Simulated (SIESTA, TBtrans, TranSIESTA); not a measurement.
# Green-function transport: 5 Rh atoms in a K chain (relaxed at zero bias, lead layers held), part 4 of 4

Which level of theory is enough for the transmission of 5 Rh atoms in a K chain (relaxed at zero bias, lead layers held)? The current runs along the third cell vector; the first and last atoms are layers of the leads.

SIESTA 5.4.2, TranSIESTA 5.4.2 and TBtrans 5.4.2; PBE, numerical atomic orbitals (DZP), PseudoDojo norm-conserving files converted to PSML; other levels are named step by step (the session's first sound run).

So far, conductance (G₀): step 5 (T(E) at 0 V, case PBE, DZP) 0.748; step 7 (T(E) at 0 V, case energy shift 0.02 Ry) 0.687; step 9 (transmission at zero bias, case two zetas on s and p semicore shells) 0.838. Also open channels of the lead: 1.000 in steps 5, 7 and 9.

### 10. The junction at zero bias, case basis TZP

This step: PBE, numerical atomic orbitals (TZP), PseudoDojo norm-conserving files converted to PSML; open system by non-equilibrium Green functions (TranSIESTA 5.4.2).

Changed here: basis TZP. A smaller basis is cheaper as a rule and a larger one more complete; the conductance shows what that is worth. The electrode was run again at this level first.

DEV.fdf reads:

```
SystemLabel DEV
NumberOfAtoms 13
NumberOfSpecies 2
%block ChemicalSpeciesLabel
  1 19 K
  2 45 Rh
%endblock ChemicalSpeciesLabel
LatticeConstant 1.0 Ang
%block LatticeVectors
  9.000000 0.000000 0.000000
  0.000000 9.000000 0.000000
  0.000000 0.000000 44.037200
%endblock LatticeVectors
AtomicCoordinatesFormat Ang
%block AtomicCoordinatesAndAtomicSpecies
  4.500000 4.500000 2.050000 1
  4.500000 4.500000 6.150000 1
  4.500000 4.500000 10.232006 1
  4.500000 4.500000 14.378270 1
  4.500000 4.500000 17.539031 2
  4.500000 4.500000 19.785824 2
  4.500000 4.500000 22.018595 2
  4.500000 4.500000 24.251396 2
  4.500000 4.500000 26.498188 2
  4.500000 4.500000 29.658932 1
  4.500000 4.500000 33.805193 1
  4.500000 4.500000 37.887200 1
  4.500000 4.500000 41.987200 1
%endblock AtomicCoordinatesAndAtomicSpecies
XC.Functional GGA
XC.Authors PBE
PAO.BasisSize TZP
PAO.EnergyShift 0.01 Ry
PAO.SplitNorm 0.15
Mesh.Cutoff 300 Ry
ElectronicTemperature 300 K
Spin non-polarized
MaxSCFIterations 200
SCF.MustConverge true
SCF.DM.Tolerance 0.002
SCF.H.Tolerance 0.03 eV
TS.SCF.DM.Tolerance 0.0001
TS.SCF.H.Tolerance 2.205e-04 Ry
SCF.Mixer.Method Pulay
SCF.Mixer.Weight 0.1
SCF.Mixer.History 10
WriteMullikenPop 1
%block kgrid.MonkhorstPack
  1 0 0 0.0
  0 1 0 0.0
  0 0 4 0.0
%endblock kgrid.MonkhorstPack
%block TS.Elecs
  Left
  Right
%endblock TS.Elecs
%block TS.Elec.Left
  HS ELEC.TSHS
  DM-init bulk
  chemical-potential Left
  semi-inf-direction -A3
  electrode-position 1
  bulk true
  Eta 0.0001 eV
  Out-of-core true
  tbt.Out-of-core false
%endblock TS.Elec.Left
%block TS.Elec.Right
  HS ELEC.TSHS
  DM-init bulk
  chemical-potential Right
  semi-inf-direction +A3
  electrode-position end -1
  bulk true
  Eta 0.0001 eV
  Out-of-core true
  tbt.Out-of-core false
%endblock TS.Elec.Right
%block TS.ChemPots
  Left
  Right
%endblock TS.ChemPots
%block TS.ChemPot.Left
  mu V/2
  contour.eq
    begin
      C-Left
      T-Left
    end
%endblock TS.ChemPot.Left
%block TS.Contour.C-Left
  part circle
  from -100.0 eV + V/2 to -10 kT + V/2
  points 40
  method g-legendre
%endblock TS.Contour.C-Left
%block TS.Contour.T-Left
  part tail
  from prev to inf
  points 10
  method g-fermi
%endblock TS.Contour.T-Left
%block TS.ChemPot.Right
  mu -V/2
  contour.eq
    begin
      C-Right
      T-Right
    end
%endblock TS.ChemPot.Right
%block TS.Contour.C-Right
  part circle
  from -100.0 eV - V/2 to -10 kT - V/2
  points 40
  method g-legendre
%endblock TS.Contour.C-Right
%block TS.Contour.T-Right
  part tail
  from prev to inf
  points 10
  method g-fermi
%endblock TS.Contour.T-Right
TS.Elecs.Neglect.Principal true
TS.Contours.Eq.Pole 2.5 eV
%block TS.Contours.nEq
  neq
%endblock TS.Contours.nEq
%block TS.Contour.nEq.neq
  part line
  from -|V|/2 - 5 kT to |V|/2 + 5 kT
  delta 0.02 eV
  method mid-rule
%endblock TS.Contour.nEq.neq
SaveElectrostaticPotential true
DM.UseSaveDM true
SolutionMethod transiesta
TS.Voltage 0 eV
TS.SCF.dQ.Converge false
TS.Contours.nEq.Eta 0.005 eV
```

Command:

```sh
> OMP_NUM_THREADS=1 mpirun -n 4 siesta DEV.fdf > tzp.scf0.out
```

Output:

```text
[...]
initatomlists: Number of atoms, orbitals, and projectors:     13   205   234
siesta: k-grid: Number of k-points = 3
ts: Voltage                                         =    0.0000 Volts
Attempting to read DM, EDM from TSDE file... Failed...
Attempting to read DM from file... Failed...
InitMesh: MESH = 96 x 96 x 480 = 4423680
[...]
iscf     Eharris(eV)        E_KS(eV)     FreeEng(eV)     dDmax    Ef(eV) dHmax(eV)
[...]
ts-scf:   12   -24039.857405   -24039.757103   -24039.757103  0.005193 -2.356806  0.093046
[...]
ts-q:   120.741    17.724     0.278    17.724     0.278  0.206E-01
ts-scf:   15   -24039.784739   -24039.784164   -24039.784164  0.000082 -2.356806  0.000886
[...]
SCF Convergence by DM+H criterion
max |DM_out - DM_in|         :     0.0000821478
max |H_out - H_in|      (eV) :     0.0008855766
     Q(TS) - Q(dev)          :     0.0205598001
SCF cycle converged after 15 iterations
Total charge                  [Q]  :    157.02056
Excess charge                [dQ]  :  2.05598E-02
siesta:         Total =  -22463.489145
siesta:         Fermi =      -2.356806
dhscf: Vacuum level (max, mean) =    1.956565    1.044913 eV
Job completed
```

Run time: 57 s. Hardware: 4 MPI ranks of Arm Neoverse V1, shared host; peak memory 1.4 GiB.

The open region is not held to a fixed charge; it ends 0.021 electron over neutrality, which is small.

### 11. T(E) at 0 V, case basis TZP

This step: PBE, numerical atomic orbitals (TZP), PseudoDojo norm-conserving files converted to PSML; open system by non-equilibrium Green functions (TBtrans 5.4.2).

TBT.fdf reads:

```
TS.Voltage 0 eV
%block TBT.k
  1 0 0 0.0
  0 1 0 0.0
  0 0 1 0.0
%endblock TBT.k
%block TBT.Contour.line
  from -2.0125 eV to 2.0125 eV
  delta 0.025 eV
  method mid-rule
%endblock TBT.Contour.line
TBT.T.Bulk true
TBT.DOS.Gf true
TBT.T.Eig 3
TBT.Elecs.Eta 0.0001 eV
TBT.DOS.A true
TBT.Current.Orb true
%include DEV.fdf
```

Command:

```sh
> OMP_NUM_THREADS=1 mpirun -n 4 tbtrans TBT.fdf > tzp.tbt0.out
```

Output:

```text
[set-up: chosen lines alone; mixer, timer, moment and ruler lines and repeats of a warning are left out throughout]
                           *  WELCOME TO TBtrans  *
reinit: Reading from file TBT.fdf
reinit: System Label: DEV
tbt: Number of transport k-points = 1
tbt: Electronic temperature (reference)             =  300.0000 K
tbt: No applied bias
tbt:           >> Electrodes <<
tbt: >> Left
tbt:   Chemical shift                               =    0.000000 eV
tbt:   Electronic temperature                       =  300.000000 K
[...]
tbt:   Electronic temperature                       =  300.000000 K
tbt:   Electrode self-energy imaginary Eta          =  0.1000E-03 eV
ts:              >> TBtrans contour <<
 Left principal cell is perfect!
 Right principal cell is perfect!
Region (9): [A]-device
  [ 3 -- 11 ]
  [ 1 -- 2 ]
  [ 3 -- 4 ]
  [ 12 -- 13 ]
  [ 10 -- 11 ]
Region (4): [TRI] device region
tbt: [memory] sum of electrode and sparse: 926.387 kB
tbt: Estimated file size of DEV.TBT.nc: 10.324 MB
[...]
Currents (ensure entire Fermi function window):
Left -> Right, V [V] / I [A]:  0.00000     V /  0.00000     A
Left -> Right, V [V] / P [W]:  0.00000     V /  0.00000     W
```

Elapsed: 0.87 s, on 4 MPI ranks; peak memory 0.21 GiB.

One spin; set to 0 where a lead has no channel. Table of transmission by energy, zero at the Fermi level:

energy (eV), transmission and a bar:
```
   -2.000      0.000 
   -1.800      0.000 
   -1.600      0.000 
   -1.400      0.000 
   -1.200      0.000 
   -1.000      0.000 
   -0.800      0.000 
   -0.600      0.025 #
   -0.400      0.256 ########
   -0.200      0.858 ##########################
   -0.100      0.999 ##############################
    0.000      0.238 #######
    0.025      0.866 ##########################
    0.200      0.634 ###################
    0.400      0.503 ###############
    0.600      0.506 ###############
    0.800      0.605 ##################
    1.000      0.746 ######################
    1.200      0.878 ##########################
    1.400      0.961 #############################
    1.600      1.000 ##############################
    1.800      0.002 
    2.000      0.007
```

The conductance is 0.719 G0, 3.9 % under that of the case PBE, DZP. That is a thermal mean; T at the Fermi level itself gives 0.238 G0.

### 12. The junction at zero bias, case basis SZ

This step: PBE, numerical atomic orbitals (SZ), PseudoDojo norm-conserving files converted to PSML; open system by non-equilibrium Green functions (TranSIESTA 5.4.2).

Changed here: basis SZ. A smaller basis is cheaper as a rule and a larger one more complete; the conductance shows what that is worth. The electrode was run again at this level first.

Edit DEV.fdf of step 10 so:

```diff
@@ -31,3 +31,3 @@
 XC.Authors PBE
-PAO.BasisSize TZP
+PAO.BasisSize SZ
 PAO.EnergyShift 0.01 Ry
```

Command:

```sh
> OMP_NUM_THREADS=1 mpirun -n 4 siesta DEV.fdf > sz.scf0.out
```

Output:

```text
[...]
initatomlists: Number of atoms, orbitals, and projectors:     13    90   234
siesta: k-grid: Number of k-points = 3
ts: Voltage                                         =    0.0000 Volts
Attempting to read DM, EDM from TSDE file... Failed...
Attempting to read DM from file... Failed...
InitMesh: MESH = 96 x 96 x 480 = 4423680
[...]
iscf     Eharris(eV)        E_KS(eV)     FreeEng(eV)     dDmax    Ef(eV) dHmax(eV)
[...]
ts-scf:   17   -24067.845084   -24067.849097   -24067.849097  0.000164 -2.155125  0.051293
[...]
ts-q:   120.796    17.754     0.253    17.754     0.253  0.565E-01
ts-scf:   20   -24067.840148   -24067.839383   -24067.839383  0.000036 -2.155125  0.000621
[...]
SCF Convergence by DM+H criterion
max |DM_out - DM_in|         :     0.0000357224
max |H_out - H_in|      (eV) :     0.0006207128
     Q(TS) - Q(dev)          :     0.0565498919
SCF cycle converged after 20 iterations
Total charge                  [Q]  :    157.05655
Excess charge                [dQ]  :  5.65499E-02
siesta:         Total =  -22452.680834
siesta:         Fermi =      -2.155125
dhscf: Vacuum level (max, mean) =    0.920056    0.473419 eV
Job completed
```

It took 71 s on 4 MPI ranks; peak memory 1.2 GiB.

The open region is not held to a fixed charge; it ends 0.057 electron over neutrality, which can shift levels.

### 13. T(E) at 0 V, case basis SZ

This step: PBE, numerical atomic orbitals (SZ), PseudoDojo norm-conserving files converted to PSML; open system by non-equilibrium Green functions (TBtrans 5.4.2).

TBT.fdf is that of step 11.

Command:

```sh
> OMP_NUM_THREADS=1 mpirun -n 4 tbtrans TBT.fdf > sz.tbt0.out
```

Output:

```text
[set-up: chosen lines alone; mixer, timer, moment and ruler lines and repeats of a warning are left out throughout]
                           *  WELCOME TO TBtrans  *
reinit: Reading from file TBT.fdf
reinit: System Label: DEV
tbt: Number of transport k-points = 1
tbt: Electronic temperature (reference)             =  300.0000 K
tbt: No applied bias
tbt:           >> Electrodes <<
tbt: >> Left
tbt:   Chemical shift                               =    0.000000 eV
tbt:   Electronic temperature                       =  300.000000 K
[...]
tbt:   Electronic temperature                       =  300.000000 K
tbt:   Electrode self-energy imaginary Eta          =  0.1000E-03 eV
ts:              >> TBtrans contour <<
 Left principal cell is perfect!
 Right principal cell is perfect!
Region (9): [A]-device
  [ 3 -- 11 ]
  [ 1 -- 2 ]
  [ 3 -- 4 ]
  [ 12 -- 13 ]
  [ 10 -- 11 ]
Region (5): [TRI] device region
tbt: [memory] sum of electrode and sparse: 136.312 kB
tbt: Estimated file size of DEV.TBT.nc: 1.583 MB
[...]
Currents (ensure entire Fermi function window):
Left -> Right, V [V] / I [A]:  0.00000     V /  0.00000     A
Left -> Right, V [V] / P [W]:  0.00000     V /  0.00000     W
```

The job ended after 0.64 s (4 MPI ranks; peak memory 0.21 GiB).

One spin; set to 0 where a lead has no channel. The transmission by energy, zero at the Fermi level:

| energy (eV) | transmission |
| --- | --- |
| -2.000 | 0 |
| -1.900 | 0 |
| -1.800 | 0 |
| -1.700 | 0 |
| -1.600 | 0 |
| -1.500 | 0 |
| -1.400 | 0 |
| -1.300 | 0 |
| -1.200 | 0 |
| -1.100 | 0 |
| -1.000 | 0 |
| -0.900 | 0 |
| -0.800 | 0 |
| -0.700 | 0.0156 |
| -0.600 | 0.194 |
| -0.500 | 0.410 |
| -0.400 | 0.647 |
| -0.300 | 0.817 |
| -0.200 | 0.921 |
| -0.125 | 0.995 |
| -0.100 | 0.985 |
| 0.000 | 0.485 |
| 0.100 | 0.722 |
| 0.200 | 0.788 |
| 0.300 | 0.836 |
| 0.400 | 0.879 |
| 0.500 | 0.917 |
| 0.600 | 0.940 |
| 0.700 | 0.0426 |
| 0.800 | 0.999 |
| 0.900 | 0.997 |
| 1.000 | 0.993 |
| 1.100 | 0.990 |
| 1.200 | 0.990 |
| 1.300 | 0.993 |
| 1.400 | 0.998 |
| 1.450 | 1.000 |
| 1.500 | 0.999 |
| 1.600 | 0.983 |
| 1.700 | 0.927 |
| 1.800 | 0.793 |
| 1.900 | 0.522 |
| 2.000 | 0.0394 |

The conductance is 0.443 G0, 0.59 times that of the case PBE, DZP.

### 14. The ladder of levels

This step: transmission of one junction over levels of basis, functional and code, with cost (SIESTA post-processed).

The levels are set side by side. They share one geometry, unless a row names other leads, so they differ by the settings that each row names.

Times from shared hosts. Ladder, by row:

| level | program | T at E_F, sum over listed spins | conductance (G0) | r.m.s. of T(E) from the first row | core-minutes, all zero-bias steps |
| --- | --- | --- | --- | --- | --- |
| PBE, DZP | TBtrans | 0.328 | 0.7477 | 0 | 4.14 |
| energy shift 0.02 Ry | TBtrans | 0.7065 | 0.687 | 0.1604 | 5.93 |
| two zetas on s and p semicore shells | TBtrans | 0.7501 | 0.8383 | 0.03956 | 4.66 |
| basis TZP | TBtrans | 0.2379 | 0.7188 | 0.01045 | 4.16 |
| basis SZ | TBtrans | 0.4854 | 0.443 | 0.3156 | 4.94 |

1e-10 stands for smaller values and for energies where a level's lead has no channel. The transmission by energy, zero at the Fermi level:

| energy (eV) | PBE, DZP | energy shift 0.02 Ry | two zetas on s and p semicore shells | basis TZP | basis SZ |
| --- | --- | --- | --- | --- | --- |
| -2.000 | 1.0e-10 | 1.0e-10 | 1.0e-10 | 1.0e-10 | 1.0e-10 |
| -1.900 | 1.0e-10 | 1.0e-10 | 1.0e-10 | 1.0e-10 | 1.0e-10 |
| -1.800 | 1.0e-10 | 1.0e-10 | 1.0e-10 | 1.0e-10 | 1.0e-10 |
| -1.700 | 1.0e-10 | 1.0e-10 | 1.0e-10 | 1.0e-10 | 1.0e-10 |
| -1.600 | 1.0e-10 | 1.0e-10 | 1.0e-10 | 1.0e-10 | 1.0e-10 |
| -1.500 | 1.0e-10 | 1.0e-10 | 1.0e-10 | 1.0e-10 | 1.0e-10 |
| -1.400 | 1.0e-10 | 1.0e-10 | 1.0e-10 | 1.0e-10 | 1.0e-10 |
| -1.300 | 1.0e-10 | 1.0e-10 | 1.0e-10 | 1.0e-10 | 1.0e-10 |
| -1.200 | 1.0e-10 | 1.0e-10 | 1.0e-10 | 1.0e-10 | 1.0e-10 |
| -1.100 | 1.0e-10 | 1.0e-10 | 1.0e-10 | 1.0e-10 | 1.0e-10 |
| -1.000 | 1.0e-10 | 1.0e-10 | 1.0e-10 | 1.0e-10 | 1.0e-10 |
| -0.900 | 1.0e-10 | 1.0e-10 | 1.0e-10 | 1.0e-10 | 1.0e-10 |
| -0.800 | 1.0e-10 | 1.0e-10 | 1.0e-10 | 1.0e-10 | 1.0e-10 |
| -0.700 | 1.0e-10 | 1.0e-10 | 1.0e-10 | 1.0e-10 | 0.0156 |
| -0.600 | 0.0252 | 0.0532 | 0.0220 | 0.0250 | 0.194 |
| -0.500 | 0.0981 | 0.339 | 0.0961 | 0.0987 | 0.410 |
| -0.400 | 0.255 | 0.893 | 0.270 | 0.256 | 0.647 |
| -0.325 | 0.459 | 0.998 | 0.501 | 0.459 | 0.782 |
| -0.300 | 0.541 | 0.983 | 0.592 | 0.541 | 0.817 |
| -0.200 | 0.859 | 0.873 | 0.911 | 0.858 | 0.921 |
| -0.125 | 0.987 | 0.793 | 0.999 | 0.986 | 0.995 |
| -0.100 | 0.999 | 0.769 | 0.997 | 0.999 | 0.985 |
| 0.000 | 0.328 | 0.706 | 0.750 | 0.238 | 0.485 |
| 0.025 | 0.853 | 0.651 | 0.797 | 0.866 | 0.593 |
| 0.100 | 0.757 | 0.607 | 0.710 | 0.764 | 0.722 |
| 0.200 | 0.629 | 0.561 | 0.593 | 0.634 | 0.788 |
| 0.300 | 0.545 | 0.541 | 0.520 | 0.548 | 0.836 |
| 0.400 | 0.503 | 0.545 | 0.487 | 0.503 | 0.879 |
| 0.500 | 0.494 | 0.575 | 0.486 | 0.491 | 0.917 |
| 0.600 | 0.512 | 0.626 | 0.512 | 0.506 | 0.940 |
| 0.700 | 0.551 | 0.696 | 0.559 | 0.542 | 0.0426 |
| 0.800 | 0.620 | 0.777 | 0.633 | 0.605 | 0.999 |
| 0.900 | 0.685 | 0.856 | 0.709 | 0.672 | 0.997 |
| 1.000 | 0.760 | 0.922 | 0.790 | 0.746 | 0.993 |
| 1.100 | 0.830 | 0.968 | 0.863 | 0.817 | 0.990 |
| 1.200 | 0.889 | 0.993 | 0.921 | 0.878 | 0.990 |
| 1.300 | 0.935 | 1.000 | 0.962 | 0.926 | 0.993 |
| 1.400 | 0.967 | 0.989 | 0.988 | 0.961 | 0.998 |
| 1.500 | 0.989 | 0.941 | 1.000 | 0.986 | 0.999 |
| 1.575 | 1.000 | 0.780 | 0.983 | 0.998 | 0.989 |
| 1.600 | 0.997 | 0.566 | 0.917 | 1.000 | 0.983 |
| 1.700 | 7.4e-4 | 0.00130 | 7.7e-4 | 6.8e-4 | 0.927 |
| 1.800 | 0.00192 | 0.00392 | 0.00199 | 0.00177 | 0.793 |
| 1.900 | 0.00398 | 0.00873 | 0.00414 | 0.00367 | 0.522 |
| 2.000 | 0.00732 | 0.0167 | 0.00762 | 0.00676 | 0.0394 |

### 15. What came out

```
conductance, PBE, DZP                                                                : 0.748 G₀
conductance, energy shift 0.02 Ry                                                    : 0.687 G₀
conductance, two zetas on s and p semicore shells                                    : 0.838 G₀
conductance, basis TZP                                                               : 0.719 G₀
conductance, basis SZ                                                                : 0.443 G₀
largest force component left on a free atom in the relaxation shown, at its settings : 0.0173 eV/Å
```

In words: The conductance is 0.748 G0 by PBE, DZP and spans 0.443 (basis SZ) to 0.838 G0 (two zetas on s and p semicore shells) over the 5 levels of the ladder counted here; side tests aren't counted. So the choice matters moderately. In the case PBE, DZP the junction passes 75 % of what the lead's channels allow. Among rungs that give a conductance the cost spans 4.1 to 5.9 core-minutes on shared hosts, where costs within about 30 % count as alike and the number of cycles enters too; among the ladder's rungs the cheapest within 10 % of the conductance by PBE, DZP is PBE, DZP or basis TZP, a match at the Fermi level that need not hold over the whole curve. No spin polarisation was allowed, although thin structures of Rh can carry moments. In the first case T(E) lies between 0.33 and 1.00 within 0.08 eV of the Fermi level, so small shifts of the levels move the conductance much. The leads are evenly spaced chains of single atoms, an idealisation: real ones can dimerise or buckle, and some carry moments. Of the session's 20 records, 7 are not shown: repeated electrode runs and relaxations, cycles of the same form as earlier ones, some side tests of settings, or summaries that rest on unsound runs.

[Logs are printed without paths, hosts, clocks, repeated set-up lines and the standing remarks that a program may print on its own settings, such as how far it seeks lower states.]

[Hosts, paths, dates, database ids (printed as entryN), source tags and the programs' standing remarks are cut or masked in the printed files.]

[The hand estimate by Mott's formula is printed only where it lies within 25 % of the full integral.]
